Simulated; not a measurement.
# Li on Ag(100): change of the work function, part 2 of 5

How does Li on the hollow site change the work function of Ag(100) as the layer fills?

Plane-wave DFT, RPBE, built-in PAW.

So far, work function, upper face (eV): step 2 (the clean slab) 4.04.

## 3. Adsorbate added, k-mesh 5×5×1, coverage 0.25 ML

System of this step: Li/Ag(100). The cell holds 17 atoms: 16 Ag and 1 Li. Its edges and angles: a = 5.784 Å, b = 5.784 Å, c = 26.392 Å, α = 90.0°, β = 90.0°, γ = 90.0°. Vacuum lies along c.

The clean slab as it ended is repeated in the plane and the adsorbate is set on one face; the cell's size fixes the coverage, and the k-mesh shrinks with it to keep the sampling density about even. Adsorbate and upper layers relax, since the dipole depends on the height.

input.yaml reads:

```yaml
crystal:
  lattice:
    - [5.7841334702, 0.0, 0.0]
    - [0.0, 5.7841334702, 0.0]
    - [0.0, 0.0, 26.39209437]
  atoms:
    - { symbol: Ag, position: [0.25, 0.25, 0.3410112087] }
    - { symbol: Ag, position: [0.0, 0.0, 0.4184965333] }
    - { symbol: Ag, position: [0.25, 0.25, 0.5014814386] }
    - { symbol: Ag, position: [0.0, 0.0, 0.5828796184] }
    - { symbol: Ag, position: [0.25, 0.75, 0.3410112087] }
    - { symbol: Ag, position: [0.0, 0.5, 0.4184965333] }
    - { symbol: Ag, position: [0.25, 0.75, 0.5014814386] }
    - { symbol: Ag, position: [0.0, 0.5, 0.5828796184] }
    - { symbol: Ag, position: [0.75, 0.25, 0.3410112087] }
    - { symbol: Ag, position: [0.5, 0.0, 0.4184965333] }
    - { symbol: Ag, position: [0.75, 0.25, 0.5014814386] }
    - { symbol: Ag, position: [0.5, 0.0, 0.5828796184] }
    - { symbol: Ag, position: [0.75, 0.75, 0.3410112087] }
    - { symbol: Ag, position: [0.5, 0.5, 0.4184965333] }
    - { symbol: Ag, position: [0.75, 0.75, 0.5014814386] }
    - { symbol: Ag, position: [0.5, 0.5, 0.5828796184] }
    - { symbol: Li, position: [0.25, 0.25, 0.6589887913] }
kpoints:
  mp_grid: { grid: [5, 5, 1] }
hamiltonian:
  xc: rpbe
scf:
  occupations: { method: fermi_dirac, width: 0.1 }
  convergence: { dr2_threshold: 1.0e-08 }
efield:
  axis: 3
  dipole_correction: true
  ramp_position: 0.97
  ramp_width: 0.06
relax:
  f_tol: 0.02
  max_steps: 60
  constraints: [{ sites: [0, 1, 4, 5, 8, 9, 12, 13] }]
output:
  bader: true
  dos: { projected: true, e_range: [-8, 4] }
  write_potential: true
  write_density: true
  volumetric_format: npy
  elf: true
```

Command:

```sh
dft run input.yaml --threads 4 --pin off --max-ram 12288MiB --backend cpu --events-out ev --progress --plain --runs-dir out
```

Numbers of over 12 decimals in the logs are rounded to 6 here.

Output:

```text
[...]
Crystal: 17 atoms, lattice volume = 882.979 Å³
Basis set: ecut = 420 eV, 17357 PW (Γ), exchange–correlation on 80×80×360 points (8 copies of the dense FFT grid, shifted against one another)
Bands: 185, of which v1, the nominal top of the filled ones, is band 154 counted from 1 (153 counted from 0)
Symmetry: 8 space group operations
[...]
k-points: 6 of 25
[...]
SCF iter   1: F=—  HF=-121779.592224 eV  |F-HF|=—  |Δ(HF+E_count)|=         —  Δρ=3.17e-3  dr2=2.45e-1  ethr=1.77e-3  p=0.330 e·Å  D=6.75e-2 V/Å  ΔV_dip=-1.78 eV  dr2_dipole=2.65e-2  V_vac-E_F(+/−)=2.18/3.96 eV  ⟨swp⟩=7.3  Hψ=4560  notcnv=0  defer=54
[...]
SCF iter  10: F=-121779.575538 eV  HF=-121779.575538 eV  |F-HF|=6.84e-10  |Δ(HF+E_count)|=   3.09e-8  Δρ=4.28e-7  dr2=2.04e-9  ethr=3.26e-12  p=0.318 e·Å  D=6.51e-2 V/Å  ΔV_dip=-1.72 eV  dr2_dipole=8.64e-12  V_vac-E_F(+/−)=2.31/4.03 eV  ⟨swp⟩=8.8  Hψ=6615  notcnv=0
SCF 1 converged in 10 iterations: F = -121779.575538 eV  dr2 = 2.04e-9
[...]
relax step   1: F+E_penalty+E_count = -121779.57553760 eV  Δ(F+E_penalty+E_count) = +0.000e0 eV  max|allowed force component| = 3.234e-1 eV/Å  Δτ_max = 0.0000 Å  (10 SCF iters, accepted)
[...]
SCF iter   1: F=—  HF=-121779.618793 eV  |F-HF|=—  |Δ(HF+E_count)|=         —  Δρ=1.33e-3  dr2=7.53e-2  ethr=1.54e-5  p=0.318 e·Å  D=6.51e-2 V/Å  ΔV_dip=-1.72 eV  dr2_dipole=2.92e-2  V_vac-E_F(+/−)=2.34/4.06 eV  ⟨swp⟩=2.0  Hψ=3603  notcnv=0  defer=97
[...]
eigensolver tolerance schedule calibrated: the retry pair's looser diagonalisation under-reported the residual by θ = 0.37 (0.16/decade); ethr = c·dr2/N_el runs at the constant in force after the calibration composes with the one it found (an armed cap, an earlier calibration), c = 3.8e-2
[...]
SCF iter   2: F=—  HF=-121779.618080 eV  |F-HF|=—  |Δ(HF+E_count)|=   7.12e-4  Δρ=9.84e-4  dr2=1.57e-2  ethr=9.35e-6  p=0.278 e·Å  D=5.70e-2 V/Å  ΔV_dip=-1.51 eV  dr2_dipole=4.64e-4  V_vac-E_F(+/−)=2.53/4.04 eV  ⟨swp⟩=2.7  Hψ=1848  notcnv=0  defer=97
[...]
SCF iter   9: F=-121779.614460 eV  HF=-121779.614460 eV  |F-HF|=4.87e-9  |Δ(HF+E_count)|=   3.11e-8  Δρ=5.92e-7  dr2=3.64e-9  ethr=1.24e-12  p=0.269 e·Å  D=5.52e-2 V/Å  ΔV_dip=-1.46 eV  dr2_dipole=6.83e-12  V_vac-E_F(+/−)=2.58/4.04 eV  ⟨swp⟩=13.7  Hψ=7244  notcnv=0
SCF 2 converged in 9 iterations: F = -121779.614460 eV  dr2 = 3.64e-9
relax step   2: F+E_penalty+E_count = -121779.61446003 eV  Δ(F+E_penalty+E_count) = -3.892e-2 eV  max|allowed force component| = 9.370e-2 eV/Å  Δτ_max = 0.1690 Å  (9 SCF iters, accepted)
SCF iter   1: F=—  HF=-121779.618563 eV  |F-HF|=—  |Δ(HF+E_count)|=         —  Δρ=3.49e-4  dr2=5.20e-3  ethr=1.33e-5  p=0.269 e·Å  D=5.52e-2 V/Å  ΔV_dip=-1.46 eV  dr2_dipole=2.21e-3  V_vac-E_F(+/−)=2.57/4.03 eV  ⟨swp⟩=3.0  Hψ=2036  notcnv=0  defer=101
[...]
SCF iter   7: F=-121779.617761 eV  HF=-121779.617761 eV  |F-HF|=1.82e-8  |Δ(HF+E_count)|=   3.06e-8  Δρ=8.56e-7  dr2=8.71e-9  ethr=3.26e-12  p=0.281 e·Å  D=5.76e-2 V/Å  ΔV_dip=-1.52 eV  dr2_dipole=5.54e-11  V_vac-E_F(+/−)=2.52/4.04 eV  ⟨swp⟩=12.7  Hψ=7279  notcnv=0
SCF 3 converged in 7 iterations: F = -121779.617761 eV  dr2 = 8.71e-9
relax step   3: F+E_penalty+E_count = -121779.61776092 eV  Δ(F+E_penalty+E_count) = -3.301e-3 eV  max|allowed force component| = 8.926e-3 eV/Å  Δτ_max = 0.0314 Å  (7 SCF iters, accepted)
NSCF: frozen V_eff on 6 k-points
[...]
SCF converged after 7 iterations
Free energy (F): -121779.617761 eV
[...]
Internal energy: -121779.447095 eV  (E = F + TS)
E sigma→0 (E₀):  -121779.532428 eV
Entropy (-TS):   -0.170666 eV (-10.039 meV/atom)
Fermi energy:    3.272241 eV
Dipole field:    D = 0.057552 V/Å  (p = 0.280835 e·Å, saw-weighted, corrected)
Work function:   Φ+ = 2.5172 eV   Φ− = 4.0361 eV
[...]
--- Forces (eV/Å), atoms counted from 1 ---
  atom   1  Ag     0.00000000     0.00000000    -0.31653835
  atom   2  Ag    -0.00261841    -0.00261841     0.31367421
  atom   3  Ag    -0.00000000     0.00000000     0.00196164
  atom   4  Ag     0.00102312     0.00102312     0.00410039
  atom   5  Ag     0.00000000     0.00000000    -0.31371581
  atom   6  Ag    -0.00261841     0.00261841     0.31367421
  atom   7  Ag     0.00000000     0.00000000    -0.00251310
  atom   8  Ag     0.00102312    -0.00102312     0.00410039
  atom   9  Ag    -0.00000000     0.00000000    -0.31371581
  atom  10  Ag     0.00261841    -0.00261841     0.31367421
  atom  11  Ag     0.00000000     0.00000000    -0.00251310
  atom  12  Ag    -0.00102312     0.00102312     0.00410039
  atom  13  Ag    -0.00000000     0.00000000    -0.31294040
  atom  14  Ag     0.00261841     0.00261841     0.31367421
  atom  15  Ag    -0.00000000     0.00000000    -0.00223466
  atom  16  Ag    -0.00102312    -0.00102312     0.00410039
  atom  17  Li     0.00000000     0.00000000    -0.00892573
  max |Σ_I F_I| component: 3.69e-5 eV/Å
--- Band table (eV; the first three rows and the last of 6) ---
  k-point 0: bands = [... 150 lower, 2.8836, 2.9006, 2.9006, 3.1926, 3.3984, 3.4105, 3.4105, 3.9916, ... 27 higher]
  k-point 1: bands = [... 150 lower, 2.7049, 3.1268, 3.1378, 3.2876, 3.6366, 3.7643, 4.3086, 4.9280, ... 27 higher]
  k-point 2: bands = [... 150 lower, 2.2069, 3.4151, 3.6875, 3.6980, 4.2994, 4.4105, 4.4749, 4.5288, ... 27 higher]
  k-point 5: bands = [... 150 lower, 1.4208, 1.4291, 2.2660, 2.3556, 3.1571, 3.2032, 4.1434, 4.3272, ... 27 higher]
--- Relaxed structure (3 steps of the walk, 3 accepted, 0 SCFs on fresh bases) ---
  F+E_penalty+E_count = -121779.61776092 eV   max|allowed force component| = 8.926e-3 eV/Å
  atoms:
    - { symbol: Ag, position: [0.250000, 0.250000, 0.341011] }
    - { symbol: Ag, position: [0.0, 0.0, 0.4184965333] }
    - { symbol: Ag, position: [0.250000, 0.250000, 0.501403] }
    - { symbol: Ag, position: [-0.001247, -0.001247, 0.584690] }
    - { symbol: Ag, position: [0.250000, 0.750000, 0.341011] }
    - { symbol: Ag, position: [0.0, 0.500000, 0.4184965333] }
    - { symbol: Ag, position: [0.250000, 0.750000, 0.501282] }
    - { symbol: Ag, position: [-0.001247, 0.501247, 0.584690] }
    - { symbol: Ag, position: [0.750000, 0.250000, 0.341011] }
    - { symbol: Ag, position: [0.500000, 0.0, 0.4184965333] }
    - { symbol: Ag, position: [0.750000, 0.250000, 0.501282] }
    - { symbol: Ag, position: [0.501247, -0.001247, 0.584690] }
    - { symbol: Ag, position: [0.750000, 0.750000, 0.341011] }
    - { symbol: Ag, position: [0.500000, 0.500000, 0.4184965333] }
    - { symbol: Ag, position: [0.750000, 0.750000, 0.501636] }
    - { symbol: Ag, position: [0.501247, 0.501247, 0.584690] }
    - { symbol: Li, position: [0.250000, 0.250000, 0.653772] }
--- Bader charges: 17 sites ---
  site symbol  charge [e]  shift [e]
     0     Ag     -0.0166     0.0000
     1     Ag      0.0217     0.0000
     2     Ag      0.0144     0.0000
     3     Ag     -0.2206     0.0002
     4     Ag     -0.0187     0.0000
     5     Ag      0.0216     0.0000
     6     Ag      0.0059     0.0000
     7     Ag     -0.2207     0.0002
     8     Ag     -0.0187     0.0000
     9     Ag      0.0217     0.0000
    10     Ag      0.0059     0.0000
    11     Ag     -0.2207     0.0002
    12     Ag     -0.0186     0.0000
    13     Ag      0.0217     0.0000
    14     Ag     -0.0080     0.0000
    15     Ag     -0.2207     0.0002
    16     Li      0.8505     0.0007
  estimated error of the sums over rays = 4.5e-4 e
```

It took 2 min on 4 threads of Arm Neoverse V1, shared host; peak memory 3.5 GiB; 8 min of CPU time.

Relaxation path:

| step | energy less that of the first step (eV) | largest force component (eV/Å) |
| --- | --- | --- |
| 1 | 0.0000 | 0.3234 |
| 2 | -0.0389 | 0.0937 |
| 3 | -0.0422 | 0.0089 |

The run keeps the 8 symmetry operations that it works with, so distortions that break them were not tested.

The atoms that moved most (Å):

| atom | dx | dy | dz | length |
| --- | --- | --- | --- | --- |
| Li17 | 0.000 | 0.000 | -0.138 | 0.138 |
| Ag16 | 0.007 | 0.007 | 0.048 | 0.049 |
| Ag12 | 0.007 | -0.007 | 0.048 | 0.049 |
| Ag8 | -0.007 | 0.007 | 0.048 | 0.049 |
| Ag4 | -0.007 | -0.007 | 0.048 | 0.049 |
| Ag7 | 0.000 | 0.000 | -0.005 | 0.005 |
| Ag11 | 0.000 | 0.000 | -0.005 | 0.005 |

Final coordinates:

```cif
data_structure
_symmetry_space_group_name_H-M 'P 1'
_symmetry_Int_Tables_number 1
_cell_length_a 5.7841
_cell_length_b 5.7841
_cell_length_c 26.3921
_cell_angle_alpha 90.000
_cell_angle_beta 90.000
_cell_angle_gamma 90.000
_cell_volume 882.98
loop_
_atom_site_label
_atom_site_type_symbol
_atom_site_fract_x
_atom_site_fract_y
_atom_site_fract_z
_atom_site_occupancy
Ag1 Ag 0.25000 0.25000 0.34101 1
Ag2 Ag 0.00000 0.00000 0.41850 1
Ag3 Ag 0.25000 0.25000 0.50140 1
Ag4 Ag 0.99875 0.99875 0.58469 1
Ag5 Ag 0.25000 0.75000 0.34101 1
Ag6 Ag 0.00000 0.50000 0.41850 1
Ag7 Ag 0.25000 0.75000 0.50128 1
Ag8 Ag 0.99875 0.50125 0.58469 1
Ag9 Ag 0.75000 0.25000 0.34101 1
Ag10 Ag 0.50000 0.00000 0.41850 1
Ag11 Ag 0.75000 0.25000 0.50128 1
Ag12 Ag 0.50125 0.99875 0.58469 1
Ag13 Ag 0.75000 0.75000 0.34101 1
Ag14 Ag 0.50000 0.50000 0.41850 1
Ag15 Ag 0.75000 0.75000 0.50164 1
Ag16 Ag 0.50125 0.50125 0.58469 1
Li17 Li 0.25000 0.25000 0.65377 1
```

Numbers from this step:

| Quantity | Value |
| --- | --- |
| energy at zero smearing | -121779.5324 eV |
| work function, upper face | 2.517 eV |
| work function, lower face | 4.036 eV |
| dipole along the normal | 0.2808 e·Å |
| step between the vacuum levels | -1.519 eV |

Running mean over 2.045 Å of the planar mean; the ramp of the sawtooth is left out. Electron's electrostatic potential energy less the Fermi level against z:

| z (Å) | electron's electrostatic potential energy less the Fermi level (eV) |
| --- | --- |
| 3.5 | 4.04 |
| 4.0 | 4.04 |
| 4.5 | 4.03 |
| 5.0 | 4.03 |
| 5.5 | 4.02 |
| 6.0 | 3.98 |
| 6.5 | 3.86 |
| 7.0 | 3.41 |
| 7.5 | 1.75 |
| 8.0 | -1.44 |
| 8.5 | -4.48 |
| 9.0 | -5.82 |
| 9.5 | -6.08 |
| 10.0 | -6.12 |
| 10.5 | -6.14 |
| 11.0 | -6.06 |
| 11.5 | -5.62 |
| 12.0 | -5.18 |
| 12.5 | -5.30 |
| 13.0 | -5.77 |
| 13.5 | -5.75 |
| 14.0 | -5.24 |
| 14.5 | -5.12 |
| 15.0 | -5.54 |
| 15.5 | -5.70 |
| 16.0 | -4.48 |
| 16.5 | -1.89 |
| 17.0 | 0.647 |
| 17.5 | 1.69 |
| 18.0 | 1.93 |
| 18.5 | 2.21 |
| 19.0 | 2.40 |
| 19.5 | 2.47 |
| 20.0 | 2.50 |
| 20.5 | 2.51 |
| 21.0 | 2.51 |
| 21.5 | 2.52 |
| 22.0 | 2.52 |
| 22.5 | 2.52 |
| 23.0 | 2.52 |

The density of states has structure finer than the step of the table below, so its rows give means over 0.25 eV, whole bins alone (the curve runs from -8 to 1.98 eV). Peaks (eV: height): -4.660: 101, -4.330: 97.4, -4.240: 87.2, -3.820: 78.6, -3.640: 91.4, -3.370: 89.5, -3.160: 89.8.

Table of density of states by energy, zero at the Fermi level; means over each step:

| energy (eV) | density of states (states/eV a cell) |
| --- | --- |
| -7.25 | 0 |
| -7.00 | 0.334 |
| -6.75 | 1.47 |
| -6.50 | 1.51 |
| -6.25 | 2.59 |
| -6.00 | 9.48 |
| -5.75 | 44.0 |
| -5.50 | 49.5 |
| -5.25 | 53.5 |
| -5.00 | 41.0 |
| -4.75 | 53.0 |
| -4.50 | 48.2 |
| -4.25 | 65.9 |
| -4.00 | 55.4 |
| -3.75 | 65.2 |
| -3.50 | 64.1 |
| -3.25 | 63.2 |
| -3.00 | 39.0 |
| -2.75 | 6.31 |
| -2.50 | 4.92 |
| -2.25 | 1.93 |
| -2.00 | 2.86 |
| -1.75 | 6.44 |
| -1.50 | 3.04 |
| -1.25 | 3.03 |
| -1.00 | 3.59 |
| -0.75 | 4.82 |
| -0.50 | 4.13 |
| -0.25 | 5.57 |
| 0.00 | 6.00 |
| 0.25 | 7.51 |
| 0.50 | 5.66 |
| 0.75 | 3.37 |
| 1.00 | 5.99 |
| 1.25 | 8.02 |
| 1.50 | 3.72 |
| 1.75 | 4.65 |

Projected DOS per atom over height of the atomic layer and energy from the Fermi level. Layers: Ag4 Ag4 Ag4 Ag4 Li from below.

Ten even steps from '0' (0.00 states/eV) to '9' (4.85 states/eV), each cell a mean:
```
00001
00001
00000
00000
00000
00000
00000
00000
00000
00000
11110
88860
95790
85690
67660
55670
58740
14200
00000
00000
00000
00000
```
Columns: height of the atomic layer (Å) from 9 to 17.3 (not evenly spaced); rows upwards: energy from the Fermi level (eV) from -7.96 to 1.95.

Electrostatic potential energy in the ca plane at fractional y = 0.250, with atoms of Ag and Li within 0.2 Å of it. With pseudopotentials it is smooth inside the atoms' cores, unlike the true potential.

Ten even steps from '0' (-35 eV) to '9' (7 eV), each cell a mean:
```
98889999999998889999999999999999999999999999
74347999999864358999999999999999999999999999
40014899999720016999999999999999999999999999
20003799999610005899999999999999999999999999
41014899999720026999999999999999999999999999
74347999999864458999999999999999999999999999
98889999999988889999999999999999999999999999
99899999999999899999999999999999999999999999
86678999999986679999999988899999999999999999
52125899999742137999999855688999999999999999
30003899999610015899998610378999999999999999
30003899999610015899998611378999999999999999
52125899999841137999999855688999999999999999
87678999999986679999999988899999999999999999
99899999999999999999999999999999999999999999
```
Columns run along c (16.0 Å, from fractional 0.32 to 0.92 of the cell; values clipped at the 3rd and 97th percentile), rows up along a (5.8 Å). Atoms in or near the plane, at fractional coordinates: Ag at (0.34, 0.25), Ag at (0.50, 0.25), Ag at (0.34, 0.75), Ag at (0.50, 0.75), Li at (0.65, 0.25).

ELF in the ca plane at fractional y = 0.250, with atoms of Ag and Li within 0.2 Å of it. It is the smooth field of the valence electrons, not physical close to the nuclei.

Values in units of 1e-1, 8 rows by 16 columns, each cell a mean:
```
2.6 2.3 1.7 1.7 2.2 2.5 1.7 1.7 2.4 2.5 1.2 0.3 0.1 0.0 0.0 0.0
5.9 4.8 1.6 1.6 4.6 5.9 1.8 1.6 1.6 1.2 0.5 0.2 0.0 0.0 0.0 0.0
5.1 4.2 1.6 1.6 4.0 5.2 1.7 1.6 1.7 1.4 0.6 0.2 0.0 0.0 0.0 0.0
2.0 1.9 1.7 1.7 1.9 1.9 1.7 1.8 2.7 2.8 1.4 0.4 0.1 0.0 0.0 0.0
2.6 2.3 1.7 1.7 2.2 2.5 1.7 2.0 2.3 0.8 0.9 0.5 0.1 0.0 0.0 0.0
5.9 4.9 1.6 1.6 4.6 6.0 1.8 2.3 2.6 6.2 0.2 0.4 0.1 0.0 0.0 0.0
5.1 4.2 1.6 1.6 4.0 5.1 1.7 2.2 2.1 4.1 0.3 0.4 0.1 0.0 0.0 0.0
2.0 1.9 1.7 1.7 1.9 2.0 1.7 1.9 2.8 1.5 1.2 0.5 0.1 0.0 0.0 0.0
```
Columns run along c (16.0 Å, from fractional 0.32 to 0.92 of the cell), rows up along a (5.8 Å). Atoms in or near the plane, at fractional coordinates: Ag at (0.34, 0.25), Ag at (0.50, 0.25), Ag at (0.34, 0.75), Ag at (0.50, 0.75), Li at (0.65, 0.25).

Valence density in the ca plane at fractional y = 0.250, with atoms of Ag and Li within 0.2 Å of it. It is the smooth field of the valence electrons, not physical close to the nuclei.

Ten steps, logarithmic in the rise over the least value, from '0' (0 e/Å³) to '9' (18 e/Å³), each cell a mean:
```
12221111111112211111110000000000000000000000
35553111111235542111110000000000000000000000
58985211011368873110000000000000000000000000
69996210001379984110000000000000000000000000
58885211011368873110000000000000000000000000
35553111111235542111110000000000000000000000
12221111111112211111110000000000000000000000
11111111111111111111111000000000000000000000
23432111111123321111111000000000000000000000
46764111111257763111110123100000000000000000
68986210001379984110000267400000000000000000
68986210001379984110000267400000000000000000
46764111111257763111110023100000000000000000
13332111111123321111111000000000000000000000
11111111111111111111111000000000000000000000
```
Columns run along c (16.0 Å, from fractional 0.32 to 0.92 of the cell), rows up along a (5.8 Å). Atoms in or near the plane, at fractional coordinates: Ag at (0.34, 0.25), Ag at (0.50, 0.25), Ag at (0.34, 0.75), Ag at (0.50, 0.75), Li at (0.65, 0.25).

The relaxation took 3 steps and lowered the energy by 0.042 eV; the largest force on the free atoms ends at 0.0089 eV/Å.

By hand: a sheet of dipoles makes a step −p/(ε₀A) in the electron's potential. With e/ε₀ = 180.95 V·Å, p = 0.2808 e·Å and A = 33.46 Å², that is −180.95 × (0.2808) / 33.46 = -1.519 eV, and the two vacuum levels of the run differ by -1.519 eV.

The covered face has 2.52 eV, -1.53 eV against the clean one; the bare back face has moved by +0.03 eV, a measure of how thin the slab is.

[end of part 2 of 5]

[Logs are printed without paths, hosts, clocks, repeated set-up lines and the standing remarks that a program may print on its own settings, such as how far it seeks lower states.]

[Hosts, paths, dates, database ids (printed as entryN), source tags and the programs' standing remarks are cut or masked in the printed files.]

[Maps of the electrostatic potential energy from the program leave out the sawtooth potential of an applied field or a dipole correction, so their vacuum need not be flat; planar profiles and work functions include it.]

[The density of states shown here was stored with 400 of the rows of the run's finer table, so its peaks can read low, often by over a quarter, or be missed, and its means over a window can be off by a tenth or more.]
